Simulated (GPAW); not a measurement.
# Calculated records

```xyz
2
Lattice="5.698 0.000 0.000 -2.849 4.935 0.000 0.000 0.000 11.400" Properties=species:S:1:pos:R:3 subject="RbBr (honeycomb monolayer): G0W0 with GPAW, start to end" method="DFT, PBE, plane waves, PAW (and 1 further level or step)" program="GPAW 26.7.0" settings_of_one_run="cutoff 550 eV, GPAW PAW setups 1.2.1 data release, 6×6×1 k-mesh" notes="Values taken over the cell’s volume include its vacuum. The start is a generated structure, not a measured one. Limits: no spin-orbit coupling. Bands and cutoff are finite, so the gap is not at the basis limit. The miss can reach some tenths of an eV and take either sign; the mesh is an error of its own." pbe_gap="4.18 eV, direct" g0w0_gap_on_the_mesh="7.65 eV" gw_settings="6×6×1 mesh, 242 bands, screening to 48 eV, full frequency, Hilbert transform" known_limits="not at the basis limit; no spin-orbit coupling"
Rb    0.000    3.290    5.699
Br    2.849    1.645    5.701
```

Wall times in the study that this comes from, which may hold more runs than are used here (GPAW, PBE, RbBr, 2 atoms, k-mesh 6×6×1), on shared hosts:

| run | cutoff | bands | screening cutoff | frequencies | hardware | wall time |
| --- | --- | --- | --- | --- | --- | --- |
| relaxation | 550 eV | – | – | – | 8 MPI ranks of Intel Xeon Platinum 8259CL at 2.50GHz (Skylake/Cascade Lake) | 51 s |
| SCF | 450 eV | – | – | – | 8 MPI ranks of Intel Xeon Platinum 8259CL at 2.50GHz (Skylake/Cascade Lake) | 7.4 s |
| states at fixed density | 450 eV | 530 | – | – | 7 MPI ranks of Intel Xeon Platinum 8259CL at 2.50GHz (Skylake/Cascade Lake) | 3.8 min |
| G0W0 | 450 eV | 242 | 48 eV | full frequency | 8 MPI ranks of Intel Xeon Platinum 8259CL at 2.50GHz (Skylake/Cascade Lake) | 2.2 min |

Each time is that of one step. Some steps read the files of earlier runs, which need not all be listed here.

[Paths, hosts, dates, memory and timing lines, banners, echoed tables and standing remarks are left out of the program output.]

[Logs are printed without paths, hosts, clocks, repeated set-up lines and the standing remarks that a program may print on its own settings, such as how far it seeks lower states.]

[Runs of the session that timed out or met a known fault of the program may be left out.]

[Hosts, paths, dates, database ids (printed as entryN), source tags and the programs' standing remarks are cut or masked in the printed files.]
